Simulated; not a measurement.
# One crystal, many levels of theory: HfS2/HfS2 (1T multilayer)

Aim: the gap of HfS2/HfS2 (1T multilayer) at several levels of theory on one structure, with the time that each takes.

Calculated with an electronic-structure code; density functionals, hybrids and G0W0, plane waves, PAW.

## (1) The starting structure

The cell holds 6 atoms: 2 Hf and 4 S. Cell: a = 3.617 Å, b = 3.617 Å, c = 40.600 Å, α = 90.0°, β = 90.0°, γ = 120.0°. Regions: layer 1 (HfS2), 3 atoms (1 Hf and 2 S); layer 2 (HfS2), 3 atoms (1 Hf and 2 S). Vacuum lies along c.

The structure was relaxed with PBE-D3(BJ). At the settings of the band run the largest force is still 0.09 eV/Å. The runs that relaxed it are not among those shown. Spin-orbit coupling is left out unless a step names it. The Coulomb interaction is cut off across the vacuum.

The logs state that the PAW files were generated under PBE.

## (2) PBE on the 6×6×1 mesh

Levels along a band path and on the mesh show where this functional puts the band edges.

This step: DFT, PBE, plane waves, PAW; PAW set soft_1.

Input file input.yaml:

```yaml
crystal:
  lattice:
    - [3.616616676, 0.0, 0.0]
    - [-1.808308338, 3.1320819172, 0.0]
    - [0.0, 0.0, 40.6]
  atoms:
    - { symbol: Hf, position: [0.0, 0.0, 0.4287755738] }
    - { symbol: S, position: [0.3333333333, 0.6666666667, 0.4645419656] }
    - { symbol: S, position: [0.6666666667, 0.3333333333, 0.3929381299] }
    - { symbol: Hf, position: [0.0, 0.0, 0.5712244262] }
    - { symbol: S, position: [0.3333333333, 0.6666666667, 0.6070618701] }
    - { symbol: S, position: [0.6666666667, 0.3333333333, 0.5354580344] }
  periodic: [true, true, false]
kpoints:
  mp_grid: { grid: [6, 6, 1] }
  band_path:
    path:
      - [0, 0, 0]
      - [0.5, 0, 0]
      - [0.3333333333333, 0.3333333333333, 0]
      - [0, 0, 0]
    npoints: 10
hamiltonian:
  xc: pbe
  pseudopotentials: { kind: paw, paw: { folder: soft_1 } }
scf:
  occupations: { method: fermi_dirac, width: 0.02 }
  n_extra_bands: 6
output:
  eigenvalues: true
  forces: true
  stress: true
  write_density: true
  write_potential: true
  elf: true
  volumetric_format: npy
```

On the command line:

```console
> dft run input.yaml --threads 3 --pin off --max-ram 92160MiB --backend cuda --events-out ev --progress --plain --runs-dir out --devices 1 --max-vram 13GiB
```

Numbers of over 12 decimals in the logs are rounded to 6 here.

Log:

```text
scf.n_extra_bands = 6 over 38 filled bands (N_el = 76.0): the run solves 44 bands
GPUs: using 1 of 1 available (devices: 1).
Engine: dft, x86_64-unknown-linux-gnu
Pseudopotentials: kind: paw
Pseudopotential: Hf, paw, valence charge 26, recommended cutoff 420 eV (normal), soft_1/Hf.paw
Pseudopotential: S, paw, valence charge 6, recommended cutoff 420 eV (normal), soft_1/S.paw
Functional definition: PBE
  parameter kappa = 0.804
  parameter beta = 0.066725
  exchange = pbe_x(kappa = kappa, mu = beta*pi^2/3)
  correlation = pbe_c(beta = beta)
device memory: the entry about to start is reckoned to put 5.7 GiB on a device that reports 53.1 GiB free (of which the cap on the GPU budget leaves the run 13.0 GiB)
GPU FFT provider: cuFFT
GPU libraries: cuBLAS 13.8.2, cuFFT 12.4.0, cuSOLVER 12.3.4
Crystal: 6 atoms, lattice volume = 459.898 Å³
Basis set: ecut = 420 eV, 8871 PW (Γ), exchange–correlation on 50×50×576 points (8 copies of the dense FFT grid, shifted against one another)
Bands: 44, of which v1, the nominal top of the filled ones, is band 38 counted from 1 (37 counted from 0)
Symmetry: 12 space group operations
Space group: P-3m1 (ITA 164), of the structure as read, at distance tolerance 7.7e-5 Å
k-points: 7 of 36
Non-local potential: Hf, projectors of the file, l = 0: 3, l = 1: 2, l = 2: 2, l = 3: 3
Non-local potential: S, projectors of the file, l = 0: 2, l = 1: 2, l = 2: 1
PAW form: soft (Blöchl's): semilocal exchange-correlation on the pseudo side does not see the compensation charge
PAW one-centre angular grid: Hf, 590 points (default); XC on 64 Gauss nodes
PAW one-centre angular grid: S, 110 points (default); XC on 64 Gauss nodes
Initial density: superposition of atomic densities (neutral atoms: chi_scale 0, normalization atom)
Initial wavefunctions: pseudopotential atomic-orbital guess
GPU buffer pool allocated for 180000 grid points (all kernels)
GPU transforms: local potential and band sums: pruned to the plane-wave sphere, on 25×25×270
Functional: x = pbe(κ = 0.804, μ = 0.219515), c = pbe(β = 0.066725)
SCF iter   1: F=—  HF=-35063.767754 eV  |F-HF|=—  |Δ(HF+E_count)|=         —  Δρ=2.86e-2  dr2=6.04e0  ethr=3.10e-3  ⟨swp⟩=18.0  Hψ=2050  notcnv=0
preconditioner: auto → Resta (q_TF=auto, 2.021 Å⁻¹)  ε∞=2.5  [insulator: Δε(μ)=2.103 eV  Ē_g=10.994 eV  σ=0.020 eV  W_gap=1.00  n_scr=44 (ndim 8)  ℏωp=13.4 eV  f_vac=0.699  D(μ)=0.00/eV (n_scr^D=0)  ε∞_Penn≈2.5  vacuum switching on, ρ_ref=8.8e-3 e/Å³]
SCF iter   2: F=—  HF=-35062.123536 eV  |F-HF|=—  |Δ(HF+E_count)|=    1.64e0  Δρ=1.11e-2  dr2=6.55e-1  ethr=3.10e-3  ⟨swp⟩=4.7  Hψ=788  notcnv=0  defer=14
SCF iter   3: F=—  HF=-35062.011350 eV  |F-HF|=—  |Δ(HF+E_count)|=   1.12e-1  Δρ=5.65e-3  dr2=1.24e-1  ethr=8.62e-4  ⟨swp⟩=3.3  Hψ=687  notcnv=0  defer=14
SCF iter   4: F=—  HF=-35062.009162 eV  |F-HF|=—  |Δ(HF+E_count)|=   2.19e-3  Δρ=2.25e-3  dr2=1.38e-2  ethr=1.63e-4  ⟨swp⟩=3.4  Hψ=693  notcnv=0  defer=14
SCF iter   5: F=—  HF=-35062.012467 eV  |F-HF|=—  |Δ(HF+E_count)|=   3.30e-3  Δρ=4.19e-4  dr2=2.05e-3  ethr=1.82e-5  ⟨swp⟩=2.9  Hψ=678  notcnv=0  defer=14
SCF iter   6: F=—  HF=-35062.011922 eV  |F-HF|=—  |Δ(HF+E_count)|=   5.45e-4  Δρ=2.10e-4  dr2=1.11e-3  ethr=2.70e-6  ⟨swp⟩=3.1  Hψ=728  notcnv=0  defer=14
SCF iter   7: F=—  HF=-35062.011928 eV  |F-HF|=—  |Δ(HF+E_count)|=   5.72e-6  Δρ=1.03e-4  dr2=4.03e-5  ethr=1.45e-6  ⟨swp⟩=2.9  Hψ=451  notcnv=0  defer=14
SCF iter   8: F=—  HF=-35062.012286 eV  |F-HF|=—  |Δ(HF+E_count)|=   3.58e-4  Δρ=3.29e-5  dr2=6.27e-6  ethr=5.30e-8  ⟨swp⟩=3.0  Hψ=732  notcnv=0  defer=14
SCF iter   9: F=—  HF=-35062.012288 eV  |F-HF|=—  |Δ(HF+E_count)|=   2.26e-6  Δρ=1.09e-5  dr2=4.99e-7  ethr=8.25e-9  ⟨swp⟩=2.7  Hψ=585  notcnv=0  defer=14
SCF iter  10: F=-35062.012289 eV  HF=-35062.012289 eV  |F-HF|=1.24e-10  |Δ(HF+E_count)|=   5.64e-7  Δρ=2.54e-6  dr2=3.34e-8  ethr=1.32e-10  ⟨swp⟩=29.7  Hψ=4197  notcnv=0
SCF 1 converged in 10 iterations: F = -35062.012289 eV  dr2 = 3.34e-8
  Residual-converged pass: ⟨swp⟩=1.0  Hψ=336  notcnv=0  max |occ|·‖R‖ = 7.0e-9 eV (tolerance 1.0e-8 eV)  dr2=3.34e-8  dr2_onsite=2.91e-8  max |Δocc| = 2.8e-23
[...]
device memory: the entry about to start is reckoned to put 4.1 GiB on a device that reports 51.4 GiB free (of which the cap on the GPU budget leaves the run 13.0 GiB)
NSCF: frozen V_eff on 31 k-points
SCF converged after 10 iterations
Free energy (F): -35062.012289 eV
Harris-Foulkes:  -35062.012289 eV  (|F-HF|=1.24e-10)
Internal energy: -35062.012289 eV  (E = F + TS)
E sigma→0 (E₀):  -35062.012289 eV
Fermi energy:    -5.755256 eV
--- Per-component energies (eV) ---
  E_band       = -1580.716900
  E_kinetic    = 1232.902200
  E_local      = -324772.529056  (includes V_loc(G=0)·N_el)
  E_nonlocal   = 260.156511
  E_hartree    = 161347.996093
  E_xc         = -888.015793
  E_vxc        = -839.398533  (∫ρ·V_xc dr)
  E_paw        = -17829.684538  (= ΣΔE_a)
  E_vpaw       = -157.807623  (= ΣTr[D̂ρ^β])
  E_aug_tail   = 0.000164  (compensation charges beyond the density's cutoff)
  E_ewald      = 145587.162130
  E_smearing   = -0.000000  (= −TS)
  E_closure    = 0.000000  (closes the sum)
  Σ components = -35062.012289   (vs F -35062.012289, Δ=0.00e0)
--- Forces (eV/Å), atoms counted from 1 ---
  atom   1  Hf    -0.00000000    -0.00000000    -0.07564659
  atom   2  S     -0.00000000    -0.00000000    -0.02875365
  atom   3  S      0.00000000     0.00000000    -0.08633624
  atom   4  Hf     0.00000000     0.00000000     0.07564659
  atom   5  S      0.00000000    -0.00000000     0.08633624
  atom   6  S      0.00000000     0.00000000     0.02875365
  max |Σ_I F_I| component: 2.08e-17 eV/Å
--- 2D stress c σ (N/m, compression-positive) ---
        2.558859      -0.000000       0.000000
       -0.000000       2.558859       0.000000
        0.000000       0.000000       0.000000
  P = ½ c Tr σ = 2.5589 N/m
--- Band table (eV; the first three rows and the last of 7) ---
  k-point 0: bands = [... 34 lower, -6.4062, -6.4062, -6.3208, -6.3208, -4.3109, -4.3109, -4.2836, -4.2836, ... 2 higher]
  k-point 1: bands = [... 34 lower, -7.0805, -7.0087, -6.8933, -6.5508, -4.4493, -4.4264, -3.5252, -3.5143, ... 2 higher]
  k-point 2: bands = [... 34 lower, -7.5054, -7.4749, -7.3374, -7.0430, -4.9866, -4.9191, -2.6258, -2.5734, ... 2 higher]
  k-point 6: bands = [... 34 lower, -8.3467, -8.1519, -8.1519, -8.0211, -3.5918, -3.4828, -2.8498, -2.8498, ... 2 higher]
```

Elapsed: 6.2 s, on 1 × NVIDIA H100 80GB HBM3 (shared by 6 runs) with 3 threads of AMD EPYC 7R13 (Zen 3), shared host; peak memory 1.1 GiB.

This step gave:

```yaml
filled_bands: 38
gap: 1.139 eV
valence_top_at: Γ
conduction_bottom_at: M
least_direct_gap: 2.001 eV
cell_height: 40.60 Å
thickness_between_outer_atoms: 8.693 Å
ionisation_potential_top_face: 6.321 eV
electron_affinity_top_face: 5.181 eV
```

Over mesh and path the gap is 1.139 eV, from k = Γ to k = (0.500, 0.000, 0.000). The least direct gap found is 2.001 eV, at k = (0.250, 0.000, 0.000).

## (3) PBE+SOC on the 6×6×1 mesh

This run has two-component orbitals with spin-orbit coupling.

This step: DFT, PBE with spin-orbit coupling, plane waves, PAW; PAW set soft_1.

input.yaml, the sections that differ from step 2:

```yaml
kpoints:
  mp_grid: { grid: [6, 6, 1] }
  band_path:
    path:
      - [0.0, 0.0, 0.0]
      - [0.5, 0.0, 0.0]
      - [0.3333333333, 0.3333333333, 0.0]
      - [0.25, 0.0, 0.0]
    npoints: 1
hamiltonian:
  xc: pbe
  pseudopotentials: { kind: paw_fr, paw: { folder: soft_1 } }
scf:
  occupations: { method: fermi_dirac, width: 0.02 }
  n_extra_bands: 12
magnetization:
  noncollinear: true
  spin_orbit: true
# crystal, output: as in step 2
```

Log:

```text
[...]
GPUs: using 1 of 1 available (devices: 1).
[...]
non-collinear run that drives no moment, with spin-orbit: no starting moment large enough to seed its density (crystal.atoms[].spin), no starting occupations that ask for one, no magnetisation constraint and no magnetic field, so the semilocal B_xc is pinned to zero
[...]
GPU FFT provider: cuFFT
GPU libraries: cuBLAS 13.8.2, cuFFT 12.4.0, cuSOLVER 12.3.4
Crystal: 6 atoms, lattice volume = 459.898 Å³
Basis set: ecut = 420 eV, 8871 PW (Γ), exchange–correlation on 50×50×576 points (8 copies of the dense FFT grid, shifted against one another)
Bands: 88, of which v1, the nominal top of the filled ones, is band 76 counted from 1 (75 counted from 0)
Symmetry: 12 space group operations + 12 with time reversal
[...]
k-points: 7 of 36
[...]
atom   2  S      0.00000000    -0.00000000    -0.04133540
  atom   3  S     -0.00000000     0.00000000    -0.07362257
  atom   4  Hf     0.00000000     0.00000000     0.07549407
  atom   5  S      0.00000000    -0.00000000     0.07362257
  atom   6  S      0.00000000     0.00000000     0.04133540
  max |Σ_I F_I| component: 2.89e-19 eV/Å
--- 2D stress c σ (N/m, compression-positive) ---
        2.367749       0.000000       0.000000
       -0.000000       2.367749       0.000000
        0.000000       0.000000       0.000000
  P = ½ c Tr σ = 2.3677 N/m
--- Band table (eV; the first three rows and the last of 7) ---
  k-point 0: bands = [... 72 lower, -6.3398, -6.3398, -6.2521, -6.2521, -4.3247, -4.3247, -4.3115, -4.3115, ... 8 higher]
  k-point 1: bands = [... 72 lower, -6.8917, -6.8917, -6.5406, -6.5406, -4.4466, -4.4466, -4.4244, -4.4244, ... 8 higher]
  k-point 2: bands = [... 72 lower, -7.3527, -7.3527, -7.0206, -7.0206, -4.9801, -4.9801, -4.9131, -4.9131, ... 8 higher]
  k-point 6: bands = [... 72 lower, -8.1469, -8.1469, -8.0003, -8.0003, -3.5945, -3.5945, -3.4910, -3.4910, ... 8 higher]
[key lines of the parts left out:]
SCF converged after 10 iterations
Magnetization: |M| = 0.0000 μB,  M = (+0.0000, +0.0000, +0.0000) μB
Free energy (F): -35099.322046 eV
Fermi energy:    -5.724880 eV
```

Run time: 12 s. Hardware: 1 × NVIDIA H100 80GB HBM3 (shared by 6 runs) with 3 threads; peak memory 1.4 GiB; 13 s of CPU time.

This step gave:

```
gap                             : 1.077 eV
valence top at                  : Γ
conduction bottom at            : M
least direct gap                : 1.927 eV
cell height                     : 40.60 Å
thickness between outer atoms   : 8.693 Å
ionisation potential (top face) : 6.252 eV
electron affinity (top face)    : 5.175 eV
```

Over mesh and listed points the gap is 1.077 eV, from k = Γ to k = (0.500, 0.000, 0.000). The least direct gap found is 1.927 eV, at k = Γ. PBE+SOC against PBE: 1.077 − 1.139 = −0.062 eV, with the same mesh, set of files (read in its fully relativistic form for the spin-orbit run) and cutoff, and both edges at the same k points. The spin-orbit run sees mesh and listed points alone, so its gap is an upper bound: the coupling can move an edge off these points, and the change over the zone, its sign included where it is small, is not known.

## (4) HSE06 on the 6×6×1 mesh

HSE06 mixes in a quarter of exact exchange at short range.

This step: DFT, HSE06, plane waves, PAW; PAW set soft_1.

input.yaml, the sections that differ from step 3:

```yaml
hamiltonian:
  xc: hse06
  pseudopotentials: { kind: paw, paw: { folder: soft_1 } }
scf:
  occupations: { method: fixed }
  n_extra_bands: 6
output:
  eigenvalues: true
# crystal, kpoints: as in step 3
# magnetization: removed
```

Log:

```text
[...]
GPUs: using 1 of 1 available (devices: 1).
[...]
davidson cushion auto → on  (no smearing: the cushion is to keep the highest requested band from converging to the state above it; pin scf.eigensolver.cushion to override)
[...]
GPU FFT provider: cuFFT
GPU libraries: cuBLAS 13.8.2, cuFFT 12.4.0, cuSOLVER 12.3.4
Crystal: 6 atoms, lattice volume = 459.898 Å³
Basis set: ecut = 420 eV, 8871 PW (Γ)
[...]
k-point 0: bands = [... 34 lower, -7.0572, -7.0572, -6.9663, -6.9663, -4.0005, -4.0005, -3.9701, -3.9701, ... 2 higher]
  k-point 1: bands = [... 34 lower, -7.7915, -7.6852, -7.5592, -7.2103, -4.1788, -4.1466, -3.1627, -3.1462, ... 2 higher]
  k-point 2: bands = [... 34 lower, -8.2608, -8.2436, -8.0936, -7.7622, -4.7687, -4.7083, -2.1467, -2.0850, ... 2 higher]
  k-point 6: bands = [... 34 lower, -9.2090, -8.9888, -8.9888, -8.8982, -3.2218, -3.0848, -2.4174, -2.4174, ... 2 higher]
  the weakly bound empty levels are not read free of the cell's end (exact_exchange)
[key lines of the parts left out:]
Free energy (F): -35065.308442 eV
Fermi energy:    -6.966340 eV
```

Elapsed: 33 s, on 1 × NVIDIA H100 80GB HBM3 (shared by 6 runs) with 3 threads; peak memory 1.8 GiB.

This step gave:

```yaml
gap: 1.972 eV
valence_top_at: Γ
conduction_bottom_at: M
least_direct_gap: 2.931 eV
ionisation_potential_top_face: 6.966 eV
electron_affinity_top_face: 4.994 eV
exact_exchange_fraction: 0.25
```

Over mesh and listed points the gap is 1.972 eV, from k = Γ to k = (0.500, 0.000, 0.000). The least direct gap found is 2.931 eV, at k = (0.250, 0.000, 0.000). HSE06 against PBE: 1.972 − 1.139 = +0.833 eV, with the same mesh, files and cutoff, and both edges at the same k points.

## (5) G0W0@PBE, 6×6×1 mesh, 611 empty bands, screening to 70 eV, PAW set soft_1 files

G0W0 replaces the xc potential by a self-energy built once from the orbitals of the start. Levels are corrected in the window of bands that the input names, at points of the mesh.

This step: G0W0 on PBE, plane waves, PAW; PAW set soft_1.

Edit input.yaml of step 4 so:

```diff
@@ -15,11 +15,4 @@
   mp_grid: { grid: [6, 6, 1] }
-  band_path:
-    path:
-      - [0.0, 0.0, 0.0]
-      - [0.5, 0.0, 0.0]
-      - [0.3333333333, 0.3333333333, 0.0]
-      - [0.25, 0.0, 0.0]
-    npoints: 1
 hamiltonian:
-  xc: hse06
+  xc: pbe
   pseudopotentials: { kind: paw, paw: { folder: soft_1 } }
@@ -27,4 +20,8 @@
   occupations: { method: fixed }
-  n_extra_bands: 6
-output:
-  eigenvalues: true
+  convergence: { dr2_threshold: 1.0e-10 }
+gw:
+  n_empty_bands: 611
+  ecut_chi: 70.0
+  qp_bands: [v2, c2]
+  qp_kpoints: band_edges
+  screening: { model: contour_deformation }
```

Log:

```text
GPUs: using 1 of 1 available (devices: 1).
[...]
GPU FFT provider: cuFFT
GPU libraries: cuBLAS 13.8.2, cuFFT 12.4.0, cuSOLVER 12.3.4
Crystal: 6 atoms, lattice volume = 459.898 Å³
Basis set: ecut = 420 eV, 8871 PW (Γ)
Bands: 46, of which v1, the nominal top of the filled ones, is band 38 counted from 1 (37 counted from 0)
[... 1 set-up line as in the run before ...]
[...]
k-points: 7 of 36
[...]
1    40     -4.4261   -10.4575    -4.2434   -15.3287  0.7407    -3.7854    -3.7984  root
[...]
3    37     -7.3695   -18.1399     2.3544   -15.2918  0.7175    -7.8720    -7.8631  root
     3    38     -7.3365   -18.6633     2.3376   -15.8162  0.7264    -7.8546    -7.8460  root
     3    39     -5.1812   -10.2197    -3.7382   -14.5062  0.7460    -4.6248    -4.6330  root
     3    40     -5.1078   -10.3718    -3.7041   -14.6338  0.7448    -4.5412    -4.5498  root
[key lines of the parts left out:]
SCF converged after 14 iterations
Free energy (F): -35062.012416 eV
Fermi energy:    -6.320521 eV
```

Run time: 36 s. Hardware: 1 × NVIDIA H100 80GB HBM3 (shared by 6 runs) with 3 threads; peak memory 2.4 GiB.

Numbers from this step:

```yaml
bands_summed: 649
plane_waves_in_the_screening_matrix: 661
g0w0_gap_over_the_corrected_points: 2.094 eV
k_of_the_valence_top: 0, 0, 0
k_of_the_conduction_bottom: 0, -0.5, 0
starting_gap_on_the_mesh: 1.139 eV
z_at_the_valence_top: 0.7359
z_at_the_conduction_bottom: 0.7460
least_direct_g0w0_gap_over_the_corrected_points: 3.081 eV
```

Over 4 of 7 irreducible mesh points the G0W0 gap is 2.094 eV, from k = Γ to k = (0.000, -0.500, 0.000). The PBE gap of this run on the mesh is 1.139 eV. The two states that bound the G0W0 gap lie that far apart at the start, so the correction of the gap is 2.094 − 1.139 = +0.955 eV.

## (6) Gap and time by level

Each gap is the least one over the points named; times are wall times on shared hosts, not benchmarks. A G0W0 time includes the run's own self-consistent start. Runs with listed points see these and the mesh alone, so an edge that moves elsewhere is missed. Rows marked * are further runs, not shown as steps, whose inputs differ from the G0W0 step on the same start in the columns given; solver thresholds can differ too. Symmetry makes (0.500, 0.000, 0.000) and (0.000, -0.500, 0.000) one point.

```csv
level,mesh,"files, cutoff","bands summed, screening",points,gap (eV),valence top,conduction bottom,least direct gap (eV),time
PBE,6×6×1,"soft_1 PAW, 420 eV",-,mesh and path,1.139,Γ,"(0.500, 0.000, 0.000)",2.001,6.2 s
PBE+SOC,6×6×1,"soft_1 PAW, 420 eV",-,mesh and listed points,1.077,Γ,"(0.500, 0.000, 0.000)",1.927,12 s
HSE06,6×6×1,"soft_1 PAW, 420 eV",-,mesh and listed points,1.972,Γ,"(0.500, 0.000, 0.000)",2.931,33 s
G0W0@PBE*,6×6×1,"soft_1 PAW, 420 eV","282, 38 eV",4 of 7 irreducible mesh points,2.023,Γ,"(0.000, -0.500, 0.000)",3.047,20 s
G0W0@PBE,6×6×1,"soft_1 PAW, 420 eV","649, 70 eV",4 of 7 irreducible mesh points,2.094,Γ,"(0.000, -0.500, 0.000)",3.081,36 s
```

## (7) Results

```yaml
pbe_over_mesh_and_path: 1.139 eV
pbe_soc_over_mesh_and_listed_points: 1.077 eV
hse06_over_mesh_and_listed_points: 1.972 eV
g0w0_pbe_649_bands_6x6x1_over_4_of_7_irreducible_mesh_points: 2.094 eV
known_limits: finite bands, screening cutoff and k mesh; no spin-orbit coupling in G0W0; screening cutoff under 40 eV in some runs
```

**Reading.** The rows run from 1.077 eV (PBE+SOC) to 2.094 eV (G0W0@PBE (649 bands, 6×6×1)). They differ in bands and screening cutoff of G0W0 and the points over which the gap was sought as well as in level, so only pairs that share these are like for like. PBE+SOC against PBE: 1.077 − 1.139 = −0.062 eV, with the same mesh, set of files (read in its fully relativistic form for the spin-orbit run) and cutoff, and both edges at the same k points. The spin-orbit run sees mesh and listed points alone, so its gap is an upper bound: the coupling can move an edge off these points, and the change over the zone, its sign included where it is small, is not known. HSE06 against PBE: 1.972 − 1.139 = +0.833 eV, with the same mesh, files and cutoff, and both edges at the same k points. G0W0@PBE (649 bands, 6×6×1) moves the gap of its own start on the mesh by 2.094 − 1.139 = +0.955 eV, between the same two levels. Both edges that PBE shows over mesh and path lie at k points where levels were corrected. Levels at other points were not corrected, so a lower G0W0 gap elsewhere in the zone is not ruled out. What spin-orbit coupling does to the G0W0 levels was not computed, so no sum with the G0W0 gap is formed. For G0W0@PBE: from 282 bands and 38 eV to 649 bands and 70 eV the gap moves by 2.094 − 2.023 = +0.071 eV; bands and screening cutoff rise together, so their parts are not told apart. Two runs can't test a law of convergence, so the limit is not known. The G0W0 runs are scalar-relativistic. No pair of G0W0 runs that differ in the mesh alone is shown (6×6×1 is a supercell whose nearest images lie 22 Å apart), so the error from the mesh is not known here. G0W0 is shown with one set of atomic data (soft_1 PAW), so the error from the files is not known here. A screening cutoff under 40 eV is crude: G0W0@PBE with 282 bands at 38 eV.

[Paths, hosts, dates, memory and timing lines, banners, echoed tables and standing remarks are left out of the program output.]

[Logs are printed without paths, hosts, clocks, repeated set-up lines and the standing remarks that a program may print on its own settings, such as how far it seeks lower states.]

[Runs of the session that timed out or met a known fault of the program may be left out.]

[Cells called generated may have been cut or substituted from an entry of the Crystallography Open Database or the Materials Project.]

[Hosts, paths, dates, database ids (printed as entryN), source tags and the programs' standing remarks are cut or masked in the printed files.]
